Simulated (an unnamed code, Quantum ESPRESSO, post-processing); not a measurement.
## Ballistic transmission: Ag(111) with one reversed stacking step (an intrinsic fault)

The cell holds 20 atoms: 20 Ag. Cell: a = 2.934 Å, b = 2.934 Å, c = 47.920 Å, α = 90.0°, β = 90.0°, γ = 60.0°. It derives from Ag. Regions: left lead, 9 atoms (9 Ag); channel, 2 atoms (2 Ag); right lead, 9 atoms (9 Ag). The structure is stacked along c, and the current runs across the ab planes.

```
method                                                     : plane-wave DFT, PBE, GBRV ultrasoft pseudopotentials (and 3 further levels or steps)
program                                                    : Quantum ESPRESSO 7.5, the unnamed code and post-processing
settings of one run                                        : cutoff 40 Ry, smearing, Marzari-Vanderbilt smearing, smearing width 0.01 Ry, SCF threshold 1.00e-7 Ry, gbrv-pbe-1.5 potentials, 9×9×1 k-mesh, mpi ranks 8, pools 4, omp threads 1
notes                                                      : The mean rests on 10 distinct points, the heaviest weighing 0.19, and the mesh was not tested, so even the second digit is unsure. The geometry is as built, not relaxed, and the leads are short.
conductance from T at the Fermi level, a cell (G₀ = 2e²/h) : 0.860 G₀
conductance per area                                       : 894 S/μm²
lead channels per spin                                     : 0.89
the same conductance by unnamed                            : 0.862 G₀
```

The junction conducts 0.860 G₀ a cell at the Fermi level (PBE, GBRV ultrasoft). At the Fermi level the junction passes 97 % of what the leads offer, nearly all.

Wall times in the study that this comes from, which may hold more runs than are used here (PBE, Ag, 20 atoms), on shared hosts:

| program | run | k-mesh | cutoff | hardware | wall time |
| --- | --- | --- | --- | --- | --- |
| unnamed code | SCF and transmission | 9×9×1 | 420 eV | 8 threads of Arm Neoverse N1 | 23 s |

Each time is that of one step. Some steps read the files of earlier runs, which need not all be listed here.

[Logs are printed without paths, hosts, clocks, repeated set-up lines and the standing remarks that a program may print on its own settings, such as how far it seeks lower states.]

[Hosts, paths, dates, database ids (printed as entryN), source tags and the programs' standing remarks are cut or masked in the printed files.]

[Maps of the electrostatic potential energy from the unnamed code leave out the sawtooth potential of an applied field or a dipole correction, so their vacuum need not be flat; planar profiles and work functions include it.]
